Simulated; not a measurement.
# How well the gap of HfS2/HfS2 (1T multilayer) can be computed

Wanted: the gap of HfS2/HfS2 (1T multilayer) by functionals, hybrids and G0W0, carried to the basis limit, with what remains uncertain.

Program: an electronic-structure code. Level of theory: density functionals, hybrids, G0W0, plane waves, PAW. Results are calculated unless marked as measured.

### 1. Starting point

The cell holds 6 atoms: 2 Hf and 4 S. Cell: a = 3.640 Å, b = 3.640 Å, c = 44.800 Å, α = 90.0°, β = 90.0°, γ = 120.0°. Regions: layer 1 (HfS2), 3 atoms (1 Hf and 2 S); layer 2 (HfS2), 3 atoms (1 Hf and 2 S). Vacuum lies along c.

Structure file:

```cif
data_structure
_symmetry_space_group_name_H-M 'P 1'
_symmetry_Int_Tables_number 1
_cell_length_a 3.6400
_cell_length_b 3.6400
_cell_length_c 44.8000
_cell_angle_alpha 90.000
_cell_angle_beta 90.000
_cell_angle_gamma 120.000
_cell_volume 514.06
loop_
_atom_site_label
_atom_site_type_symbol
_atom_site_fract_x
_atom_site_fract_y
_atom_site_fract_z
_atom_site_occupancy
Hf1 Hf 0.00000 0.00000 0.43415 1
S2 S 0.33333 0.66667 0.46652 1
S3 S 0.66667 0.33333 0.40179 1
Hf4 Hf 0.00000 0.00000 0.56585 1
S5 S 0.33333 0.66667 0.59821 1
S6 S 0.66667 0.33333 0.53348 1
```

The start is a generated structure, not a measured one. At the settings of the band run the largest force is still 0.09 eV/Å. Spin-orbit coupling is left out unless a step names it. The Coulomb interaction is cut off across the vacuum.

### 2. Relaxing the structure

A relaxation at this level of theory: leftover forces would pass straight into the levels.

This step: DFT, PBE-D3(BJ), plane waves, PAW; PAW set soft_1.

input.yaml

```yaml
crystal:
  lattice:
    - [3.64, 0.0, 0.0]
    - [-1.82, 3.1523324698, 0.0]
    - [0.0, 0.0, 44.8]
  atoms:
    - { symbol: Hf, position: [0.0, 0.0, 0.4341517857] }
    - { symbol: S, position: [0.3333333333, 0.6666666667, 0.4665178572] }
    - { symbol: S, position: [0.6666666667, 0.3333333333, 0.4017857142] }
    - { symbol: Hf, position: [0.0, 0.0, 0.5658482143] }
    - { symbol: S, position: [0.3333333333, 0.6666666667, 0.5982142858] }
    - { symbol: S, position: [0.6666666667, 0.3333333333, 0.5334821428] }
  periodic: [true, true, false]
kpoints:
  mp_grid: { grid: [6, 6, 1] }
hamiltonian:
  xc: pbe
  dispersion: d3bj
  pseudopotentials: { kind: paw, paw: { folder: soft_1 } }
scf:
  occupations: { method: fermi_dirac, width: 0.02 }
relax:
  f_tol: 0.01
  max_steps: 100
  cell: {}
```

Command:

```console
> dft run input.yaml --threads 3 --pin off --max-ram 92160MiB --backend cuda --events-out ev --progress --plain --runs-dir out --devices 1 --max-vram 13GiB
```

Numbers of over 12 decimals in the logs are rounded to 6 here.

What it wrote:

```text
GPUs: using 1 of 1 available (devices: 1).
Engine: dft, x86_64-unknown-linux-gnu
Pseudopotentials: kind: paw
Pseudopotential: Hf, paw, valence charge 26, recommended cutoff 420 eV (normal), soft_1/Hf.paw
Pseudopotential: S, paw, valence charge 6, recommended cutoff 420 eV (normal), soft_1/S.paw
Functional definition: PBE
  parameter kappa = 0.804
  parameter beta = 0.066725
  exchange = pbe_x(kappa = kappa, mu = beta*pi^2/3)
  correlation = pbe_c(beta = beta)
device memory: the entry about to start is reckoned to put 4.6 GiB on a device that reports 50.1 GiB free (of which the cap on the GPU budget leaves the run 13.0 GiB)
GPU FFT provider: cuFFT
GPU libraries: cuBLAS 13.8.2, cuFFT 12.4.0, cuSOLVER 12.3.4
Crystal: 6 atoms, lattice volume = 514.057 Å³
Basis set: ecut = 420 eV, 9893 PW (Γ), exchange–correlation on 50×50×600 points (8 copies of the dense FFT grid, shifted against one another)
Bands: 46, of which v1, the nominal top of the filled ones, is band 38 counted from 1 (37 counted from 0)
Symmetry: 12 space group operations
Space group: P-3m1 (ITA 164), of the structure as read, at distance tolerance 8.0e-5 Å
k-points: 7 of 36
Non-local potential: Hf, projectors of the file, l = 0: 3, l = 1: 2, l = 2: 2, l = 3: 3
Non-local potential: S, projectors of the file, l = 0: 2, l = 1: 2, l = 2: 1
PAW form: soft (Blöchl's): semilocal exchange-correlation on the pseudo side does not see the compensation charge
PAW one-centre angular grid: Hf, 590 points (default); XC on 64 Gauss nodes
PAW one-centre angular grid: S, 110 points (default); XC on 64 Gauss nodes
Initial density: superposition of atomic densities (neutral atoms: chi_scale 0, normalization atom)
Initial wavefunctions: pseudopotential atomic-orbital guess
GPU buffer pool allocated for 187500 grid points (all kernels)
GPU transforms: local potential and band sums: pruned to the plane-wave sphere, on 25×25×300
Functional: x = pbe(κ = 0.804, μ = 0.219515), c = pbe(β = 0.066725)
SCF iter   1: F=—  HF=-35065.490475 eV  |F-HF|=—  |Δ(HF+E_count)|=         —  Δρ=2.73e-2  dr2=6.25e0  ethr=3.10e-3  ⟨swp⟩=16.4  Hψ=2105  notcnv=0
preconditioner: auto → Resta (q_TF=auto, 1.984 Å⁻¹)  ε∞=2.2  [insulator: Δε(μ)=2.195 eV  Ē_g=11.534 eV  σ=0.020 eV  W_gap=1.00  n_scr=28 (ndim 8)  ℏωp=12.7 eV  f_vac=0.724  D(μ)=0.00/eV (n_scr^D=0)  ε∞_Penn≈2.2  vacuum switching on, ρ_ref=9.6e-3 e/Å³]
SCF iter   2: F=—  HF=-35063.804948 eV  |F-HF|=—  |Δ(HF+E_count)|=    1.69e0  Δρ=1.07e-2  dr2=7.13e-1  ethr=3.10e-3  ⟨swp⟩=4.6  Hψ=815  notcnv=0  defer=16
SCF iter   3: F=—  HF=-35063.691906 eV  |F-HF|=—  |Δ(HF+E_count)|=   1.13e-1  Δρ=5.48e-3  dr2=1.48e-1  ethr=9.38e-4  ⟨swp⟩=4.0  Hψ=705  notcnv=0  defer=16
[...]
basis re-selected at this cell: Δ(F+E_penalty+E_count) = +3.556e-4 eV, ΔP = -0.002 N/m vs the last step (what re-selecting the basis moved, of the pressure what is left beyond the Pulay correction that the steps carried, after the strain that the cell walked since its last selection, with what the two solves' SCF thresholds leave and, on support functions, any second-order correction that the steps lacked; it is no m [...]
SCF converged after 9 iterations
Free energy (F): -35063.696560 eV
Harris-Foulkes:  -35063.696560 eV  (|F-HF|=8.00e-11)
Internal energy: -35063.696560 eV  (E = F + TS)
E sigma→0 (E₀):  -35063.696560 eV
Fermi energy:    -5.755080 eV
--- Per-component energies (eV) ---
  E_band       = -1580.698209
  E_kinetic    = 1232.901724
  E_local      = -373213.446955  (includes V_loc(G=0)·N_el)
  E_nonlocal   = 260.162893
  E_hartree    = 185568.444951
  E_xc         = -888.015681
  E_vxc        = -839.398393  (∫ρ·V_xc dr)
  E_paw        = -17829.691364  (= ΣΔE_a)
  E_vpaw       = -157.808239  (= ΣTr[D̂ρ^β])
  E_aug_tail   = 0.000165  (compensation charges beyond the density's cutoff)
  E_ewald      = 169807.631985
  E_disp       = -1.684277  (pairwise vdW)
  E_smearing   = -0.000000  (= −TS)
  E_closure    = -0.000000  (closes the sum)
  Σ components = -35063.696560   (vs F -35063.696560, Δ=0.00e0)
--- Forces (eV/Å), atoms counted from 1 ---
  atom   1  Hf    -0.00000000     0.00000000     0.00049431
  atom   2  S      0.00000000     0.00000000    -0.00078642
  atom   3  S      0.00000000    -0.00000000     0.00038533
  atom   4  Hf     0.00000000    -0.00000000    -0.00049431
  atom   5  S      0.00000000     0.00000000    -0.00038533
  atom   6  S      0.00000000    -0.00000000     0.00078642
  max |Σ_I F_I| component: 1.85e-17 eV/Å
--- 2D stress c σ (N/m, compression-positive) ---
       -0.018081       0.000000      -0.000000
        0.000000      -0.018081      -0.000000
       -0.000000      -0.000000      -0.000000
  P = ½ c Tr σ = -0.0181 N/m
--- Band table (eV; the first three rows and the last of 7) ---
  k-point 0: bands = [... 34 lower, -6.4060, -6.4060, -6.3206, -6.3206, -4.3107, -4.3107, -4.2834, -4.2834, ... 4 higher]
  k-point 1: bands = [... 34 lower, -7.0803, -7.0085, -6.8931, -6.5506, -4.4491, -4.4262, -3.5250, -3.5141, ... 4 higher]
  k-point 2: bands = [... 34 lower, -7.5052, -7.4747, -7.3372, -7.0428, -4.9864, -4.9189, -2.6256, -2.5732, ... 4 higher]
  k-point 6: bands = [... 34 lower, -8.3466, -8.1518, -8.1518, -8.0210, -3.5916, -3.4826, -2.8496, -2.8496, ... 4 higher]
--- Relaxed structure (5 steps of the walk, 4 accepted, 1 SCFs on fresh bases) ---
  F+E_penalty+E_count = -35063.69655978 eV   max|allowed force component| = 7.864e-4 eV/Å   (the final SCF, on the basis selected at the relaxed cell)
  cell:  # Å, volume = 507.4738 Å³
    - [3.616617, 0, 0]
    - [-1.808308, 3.132082, 0]
    - [0, 0, 44.8]
  atoms:
    - { symbol: Hf, position: [3.4214353675993547e-19, 6.842870735198735e-19, 0.435453] }
    - { symbol: S, position: [0.333333, 0.666667, 0.467866] }
    - { symbol: S, position: [0.666667, 0.333333, 0.402975] }
    - { symbol: Hf, position: [-3.421435367599381e-19, -6.842870735198731e-19, 0.564547] }
    - { symbol: S, position: [0.333333, 0.666667, 0.597025] }
    - { symbol: S, position: [0.666667, 0.333333, 0.532134] }
```

It took 16 s on 1 × NVIDIA H100 80GB HBM3 (shared by 6 runs) with 3 threads of AMD EPYC 7R13 (Zen 3), shared host; peak memory 1 GiB.

Step by step:

```
step  energy less that of the first step (eV)  largest force component (eV/Å)  volume (Å³)
   1                                   0.0000                          0.0693       514.06
   2                                   0.0087                          0.1487       504.74
   3                                  -0.0030                          0.1958       503.75
   4                                  -0.0104                          0.0054       507.26
   5                                  -0.0106                          0.0009       507.47
  6*                                  -0.0102                          0.0008       507.47
```

Relaxation steps marked * repeat the geometry before them on a plane-wave basis chosen anew for their cell, so energy and pressure can jump there. Relaxation step 2 was tried and not accepted.

Forces are held to the 12 operations that the run works with; a distortion that breaks them can't arise in this run.

```
cell as run  before  after  change
      a (Å)   3.640  3.617  -0.6 %
      b (Å)   3.640  3.617  -0.6 %
```

The atoms that moved most (Å, along periodic axes as changes of fractional coordinates times the final cell, across vacuum about the mean position):

```
atom     dx     dy      dz  length
  S6  0.000  0.000  -0.060   0.060
  S2  0.000  0.000   0.060   0.060
 Hf4  0.000  0.000  -0.058   0.058
 Hf1  0.000  0.000   0.058   0.058
  S3  0.000  0.000   0.053   0.053
  S5  0.000  0.000  -0.053   0.053
```

The relaxed structure:

```xyz
6
Lattice="3.6166 0.0000 0.0000 -1.8083 3.1321 0.0000 0.0000 0.0000 44.8000" Properties=species:S:1:pos:R:3
Hf    0.0000    0.0000   19.5083
S     0.0000    2.0881   20.9604
S     1.8083    1.0440   18.0533
Hf    0.0000    0.0000   25.2917
S     0.0000    2.0881   26.7467
S     1.8083    1.0440   23.8396
```

### 3. PBE bands

Levels along a band path, at the cheap level, show where the edges lie and whether the meshes to come will hold them.

This step: DFT, PBE, plane waves, PAW; PAW set soft_1.

The cell differs from the one that the last finished run ended in (c 44.800 → 40.600 Å).

input.yaml

```yaml
crystal:
  lattice:
    - [3.616616676, 0.0, 0.0]
    - [-1.808308338, 3.1320819172, 0.0]
    - [0.0, 0.0, 40.6]
  atoms:
    - { symbol: Hf, position: [0.0, 0.0, 0.4287755738] }
    - { symbol: S, position: [0.3333333333, 0.6666666667, 0.4645419656] }
    - { symbol: S, position: [0.6666666667, 0.3333333333, 0.3929381299] }
    - { symbol: Hf, position: [0.0, 0.0, 0.5712244262] }
    - { symbol: S, position: [0.3333333333, 0.6666666667, 0.6070618701] }
    - { symbol: S, position: [0.6666666667, 0.3333333333, 0.5354580344] }
  periodic: [true, true, false]
kpoints:
  mp_grid: { grid: [6, 6, 1] }
  band_path:
    path:
      - [0, 0, 0]
      - [0.5, 0, 0]
      - [0.3333333333333, 0.3333333333333, 0]
      - [0, 0, 0]
    npoints: 10
hamiltonian:
  xc: pbe
  pseudopotentials: { kind: paw, paw: { folder: soft_1 } }
scf:
  occupations: { method: fermi_dirac, width: 0.02 }
  n_extra_bands: 6
output:
  eigenvalues: true
  forces: true
  stress: true
  write_density: true
  write_potential: true
  elf: true
  volumetric_format: npy
```

What it wrote:

```text
[...]
GPUs: using 1 of 1 available (devices: 1).
[...]
GPU FFT provider: cuFFT
GPU libraries: cuBLAS 13.8.2, cuFFT 12.4.0, cuSOLVER 12.3.4
Crystal: 6 atoms, lattice volume = 459.898 Å³
Basis set: ecut = 420 eV, 8871 PW (Γ), exchange–correlation on 50×50×576 points (8 copies of the dense FFT grid, shifted against one another)
Bands: 44, of which v1, the nominal top of the filled ones, is band 38 counted from 1 (37 counted from 0)
Symmetry: 12 space group operations
[...]
k-points: 7 of 36
[...]
GPU buffer pool allocated for 180000 grid points (all kernels)
[...]
SCF iter   1: F=—  HF=-35063.767754 eV  |F-HF|=—  |Δ(HF+E_count)|=         —  Δρ=2.86e-2  dr2=6.04e0  ethr=3.10e-3  ⟨swp⟩=18.0  Hψ=2050  notcnv=0
[...]
SCF iter  10: F=-35062.012289 eV  HF=-35062.012289 eV  |F-HF|=1.24e-10  |Δ(HF+E_count)|=   5.64e-7  Δρ=2.54e-6  dr2=3.34e-8  ethr=1.32e-10  ⟨swp⟩=29.7  Hψ=4197  notcnv=0
SCF 1 converged in 10 iterations: F = -35062.012289 eV  dr2 = 3.34e-8
  Residual-converged pass: ⟨swp⟩=1.0  Hψ=336  notcnv=0  max |occ|·‖R‖ = 7.0e-9 eV (tolerance 1.0e-8 eV)  dr2=3.34e-8  dr2_onsite=2.91e-8  max |Δocc| = 2.8e-23
[...]
NSCF: frozen V_eff on 31 k-points
SCF converged after 10 iterations
Free energy (F): -35062.012289 eV
[...]
Internal energy: -35062.012289 eV  (E = F + TS)
E sigma→0 (E₀):  -35062.012289 eV
Fermi energy:    -5.755256 eV
[...]
--- Forces (eV/Å), atoms counted from 1 ---
  atom   1  Hf    -0.00000000    -0.00000000    -0.07564659
  atom   2  S     -0.00000000    -0.00000000    -0.02875365
  atom   3  S      0.00000000     0.00000000    -0.08633624
  atom   4  Hf     0.00000000     0.00000000     0.07564659
  atom   5  S      0.00000000    -0.00000000     0.08633624
  atom   6  S      0.00000000     0.00000000     0.02875365
  max |Σ_I F_I| component: 2.08e-17 eV/Å
--- 2D stress c σ (N/m, compression-positive) ---
        2.558859      -0.000000       0.000000
       -0.000000       2.558859       0.000000
        0.000000       0.000000       0.000000
  P = ½ c Tr σ = 2.5589 N/m
--- Band table (eV; the first three rows and the last of 7) ---
  k-point 0: bands = [... 34 lower, -6.4062, -6.4062, -6.3208, -6.3208, -4.3109, -4.3109, -4.2836, -4.2836, ... 2 higher]
  k-point 1: bands = [... 34 lower, -7.0805, -7.0087, -6.8933, -6.5508, -4.4493, -4.4264, -3.5252, -3.5143, ... 2 higher]
  k-point 2: bands = [... 34 lower, -7.5054, -7.4749, -7.3374, -7.0430, -4.9866, -4.9191, -2.6258, -2.5734, ... 2 higher]
  k-point 6: bands = [... 34 lower, -8.3467, -8.1519, -8.1519, -8.0211, -3.5918, -3.4828, -2.8498, -2.8498, ... 2 higher]
```

The job ended after 6.2 s (1 × NVIDIA H100 80GB HBM3 (shared by 6 runs) with 3 threads; peak memory 1.1 GiB).

This step gave:

```yaml
filled_bands: 38
gap: 1.139 eV
valence_top_at: Γ
conduction_bottom_at: M
least_direct_gap: 2.001 eV
cell_height: 40.60 Å
thickness_between_outer_atoms: 8.693 Å
ionisation_potential_top_face: 6.321 eV
electron_affinity_top_face: 5.181 eV
```

The gap is indirect, with the least direct gap 0.86 eV higher.

The electronic bands at the labelled points (eV, zero at the top of the highest nominally filled band):

```
  point  band 35  band 36  band 37  band 38  band 39  band 40  band 41  band 42
      Γ    -0.09    -0.09     0.00     0.00     2.01     2.01     2.04     2.04
halfway    -1.01    -0.88    -0.77    -0.41     1.59     1.62     3.29     3.33
      M    -1.64    -1.17    -1.05    -1.02     1.14     1.21     4.13     4.14
halfway    -2.09    -1.85    -1.54    -1.27     1.96     2.11     3.86     3.89
      K    -2.03    -1.83    -1.83    -1.70     2.73     2.84     3.47     3.47
halfway    -1.64    -1.60    -0.71    -0.57     2.28     2.40     2.55     2.73
      Γ    -0.09    -0.09     0.00     0.00     2.01     2.01     2.04     2.04
```

Valence density in the ca plane at fractional y = 0.000, with atoms of Hf within 0.2 Å of it. It is the smooth field of the valence electrons, not physical close to the nuclei.

Ten steps, logarithmic in the rise over the least value, from '0' (0 e/Å³) to '9' (46 e/Å³), each cell a mean:
```
00000000000000000000013797310000000001479730
00000000000000000000001343100000000000244310
00000000000000000000011111110000000001111111
00000000000000000001111000111100000111000011
00000000000000000001111000111100000111100011
00000000000000000000110000011000000011000011
00000000000000000000001222100000000000122110
00000000000000000000002575200000000001267520
00000000000000000000014898410000000001489841
```
Columns run along c (16.0 Å, from fractional 0.21 to 0.61 of the cell), rows up along a (3.6 Å). Atoms in or near the plane, at fractional coordinates: Hf at (0.43, 0.00), Hf at (0.57, 0.00).

Electrostatic potential energy in the ca plane at fractional y = 0.000, with atoms of Hf within 0.2 Å of it. With pseudopotentials it is smooth inside the atoms' cores, unlike the true potential.

Ten even steps from '0' (-38 eV) to '9' (0 eV), each cell a mean:
```
99999999999999999999861010158999999985001016
99999999999999999999874101478999999987410147
99999999999999999999887656788999999988765678
99999999999999999998888888888899999888888888
99999999999999999998888888887899999878888888
99999999999999999998888777888899999888877788
99999999999999999999876324678999999987632468
99999999999999999999862000268999999986200036
99999999999999999999850030058999999985013015
```
Columns run along c (16.0 Å, from fractional 0.21 to 0.61 of the cell; values clipped at the 3rd and 97th percentile), rows up along a (3.6 Å). Atoms in or near the plane, at fractional coordinates: Hf at (0.43, 0.00), Hf at (0.57, 0.00).

### 4. PBE+SOC

Spin-orbit coupling can split or shift the edges; a non-collinear run measures by how much.

This step: DFT, PBE with spin-orbit coupling, plane waves, PAW; PAW set soft_1.

input.yaml, the sections that differ from step 3:

```yaml
kpoints:
  mp_grid: { grid: [6, 6, 1] }
  band_path:
    path:
      - [0.0, 0.0, 0.0]
      - [0.5, 0.0, 0.0]
      - [0.3333333333, 0.3333333333, 0.0]
      - [0.25, 0.0, 0.0]
    npoints: 1
hamiltonian:
  xc: pbe
  pseudopotentials: { kind: paw_fr, paw: { folder: soft_1 } }
scf:
  occupations: { method: fermi_dirac, width: 0.02 }
  n_extra_bands: 12
magnetization:
  noncollinear: true
  spin_orbit: true
# crystal, output: as in step 3
```

What it wrote:

```text
[...]
GPUs: using 1 of 1 available (devices: 1).
[...]
non-collinear run that drives no moment, with spin-orbit: no starting moment large enough to seed its density (crystal.atoms[].spin), no starting occupations that ask for one, no magnetisation constraint and no magnetic field, so the semilocal B_xc is pinned to zero
[...]
k-point 1: bands = [... 72 lower, -6.8917, -6.8917, -6.5406, -6.5406, -4.4466, -4.4466, -4.4244, -4.4244, ... 8 higher]
  k-point 2: bands = [... 72 lower, -7.3527, -7.3527, -7.0206, -7.0206, -4.9801, -4.9801, -4.9131, -4.9131, ... 8 higher]
  k-point 6: bands = [... 72 lower, -8.1469, -8.1469, -8.0003, -8.0003, -3.5945, -3.5945, -3.4910, -3.4910, ... 8 higher]
[key lines of the parts left out:]
SCF converged after 10 iterations
Magnetization: |M| = 0.0000 μB,  M = (+0.0000, +0.0000, +0.0000) μB
Free energy (F): -35099.322046 eV
Fermi energy:    -5.724880 eV
P = ½ c Tr σ = 2.3677 N/m
```

It took 12 s on 1 × NVIDIA H100 80GB HBM3 (shared by 6 runs) with 3 threads; peak memory 1.4 GiB.

This step gave:

| Property | Result |
| --- | --- |
| gap | 1.077 eV |
| valence top at | Γ |
| conduction bottom at | M |
| least direct gap | 1.927 eV |
| ionisation potential (top face) | 6.252 eV |
| electron affinity (top face) | 5.175 eV |

The gap stands −0.06 eV against PBE.

### 5. HSE06

HSE06 mixes in a quarter of exact exchange at short range. Exchange couples all pairs of k points, which makes a full band path dear, so levels are read on the mesh and at chosen points.

This step: DFT, HSE06, plane waves, PAW; PAW set soft_1.

input.yaml, the sections that differ from step 4:

```yaml
hamiltonian:
  xc: hse06
  pseudopotentials: { kind: paw, paw: { folder: soft_1 } }
scf:
  occupations: { method: fixed }
  n_extra_bands: 6
output:
  eigenvalues: true
# crystal, kpoints: as in step 4
# magnetization: removed
```

What it wrote:

```text
[...]
GPUs: using 1 of 1 available (devices: 1).
[...]
davidson cushion auto → on  (no smearing: the cushion is to keep the highest requested band from converging to the state above it; pin scf.eigensolver.cushion to override)
[...]
GPU FFT provider: cuFFT
GPU libraries: cuBLAS 13.8.2, cuFFT 12.4.0, cuSOLVER 12.3.4
Crystal: 6 atoms, lattice volume = 459.898 Å³
Basis set: ecut = 420 eV, 8871 PW (Γ)
[...]
k-point 0: bands = [... 34 lower, -7.0572, -7.0572, -6.9663, -6.9663, -4.0005, -4.0005, -3.9701, -3.9701, ... 2 higher]
  k-point 1: bands = [... 34 lower, -7.7915, -7.6852, -7.5592, -7.2103, -4.1788, -4.1466, -3.1627, -3.1462, ... 2 higher]
  k-point 2: bands = [... 34 lower, -8.2608, -8.2436, -8.0936, -7.7622, -4.7687, -4.7083, -2.1467, -2.0850, ... 2 higher]
  k-point 6: bands = [... 34 lower, -9.2090, -8.9888, -8.9888, -8.8982, -3.2218, -3.0848, -2.4174, -2.4174, ... 2 higher]
  the weakly bound empty levels are not read free of the cell's end (exact_exchange)
[key lines of the parts left out:]
Free energy (F): -35065.308442 eV
Fermi energy:    -6.966340 eV
```

Wall time 33 s (1 × NVIDIA H100 80GB HBM3 (shared by 6 runs) with 3 threads); peak memory 1.8 GiB.

This step gave:

```yaml
gap: 1.972 eV
valence_top_at: Γ
conduction_bottom_at: M
least_direct_gap: 2.931 eV
ionisation_potential_top_face: 6.966 eV
electron_affinity_top_face: 4.994 eV
```

The gap stands +0.83 eV against PBE.

(Part 1 of 2 ends here.)

[Paths, hosts, dates, memory and timing lines, banners, echoed tables and standing remarks are left out of the program output.]

[Logs are printed without paths, hosts, clocks, repeated set-up lines and the standing remarks that a program may print on its own settings, such as how far it seeks lower states.]

[Runs of the session that timed out or met a known fault of the program may be left out.]

[Cells called generated may have been cut or substituted from an entry of the Crystallography Open Database or the Materials Project.]

[Hosts, paths, dates, database ids (printed as entryN), source tags and the programs' standing remarks are cut or masked in the printed files.]
